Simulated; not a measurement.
Consider WS2/WSe2 (heterobilayer).

The cell holds 6 atoms: 2 W, 2 S and 2 Se. Its edges and angles: a = 3.217 Å, b = 3.217 Å, c = 42.200 Å, α = 90.0°, β = 90.0°, γ = 120.0°. Regions: layer 1 (WS2), 3 atoms (1 W and 2 S); layer 2 (WSe2), 3 atoms (1 W and 2 Se). Vacuum lies along c.

```xyz
6
Lattice="3.2169 0.0000 0.0000 -1.6085 2.7859 0.0000 0.0000 0.0000 42.2000" Properties=species:S:1:pos:R:3
W     0.0000    1.8573   17.9011
S     1.6085    0.9286   19.4552
S     1.6085    0.9286   16.3458
W     1.6085    0.9286   24.1441
Se    0.0000    1.8573   25.8542
Se    0.0000    1.8573   22.4348
```

The structure was relaxed with PBE-D3(BJ). At the settings of the band run the largest force is still 0.13 eV/Å. The runs that relaxed it are not among those shown. Spin-orbit coupling is left out unless a run names it. PAW set soft_2, made with PBE.

Gaps computed with an electronic-structure code without a self-energy: PBE 0.98 eV and PBE+SOC 0.73 eV.

Q: Estimate the G0W0@PBE gap with 9×9×1 mesh, 733 empty bands, screening to 90 eV, default PAW files.

About 1.65 eV: on its mesh the run moves the gap from 0.98 eV by +0.67 eV. Spin-orbit coupling is not in that value; its −0.24 eV at the PBE level would bring it to about 1.40 eV. Bands and cutoff are finite, so the gap is not at the basis limit. The miss can reach some tenths of an eV and take either sign; the mesh is an error of its own. The mesh in the plane is coarse for a sheet; gap and any exciton binding can still move on denser ones. The many-body steps are scalar-relativistic: spin-orbit coupling is not in them.

Measured cost of the runs behind these results (WSeS, 6 atoms, k-mesh 9×9×1, cutoff 420 eV), all on 1 × NVIDIA H100 80GB HBM3 (shared by up to 6 runs) with 3 threads of AMD EPYC 7R13 (Zen 3), shared host:

| run | level | empty bands | screening cutoff | frequencies | wall time |
| --- | --- | --- | --- | --- | --- |
| SCF and bands | PBE | – | – | – | 9.9 s |
| G0W0 | PBE | 733 | 90 eV | contour deformation | 1.8 min |
| SCF and bands | PBE, spin-orbit | – | – | – | 13 s |

[Paths, hosts, dates, memory and timing lines, banners, echoed tables and standing remarks are left out of the program output.]

[Logs are printed without paths, hosts, clocks, repeated set-up lines and the standing remarks that a program may print on its own settings, such as how far it seeks lower states.]

[Runs of the session that timed out or met a known fault of the program may be left out.]

[Cells called generated may have been cut or substituted from an entry of the Crystallography Open Database or the Materials Project.]

[Hosts, paths, dates, database ids (printed as entryN), source tags and the programs' standing remarks are cut or masked in the printed files.]
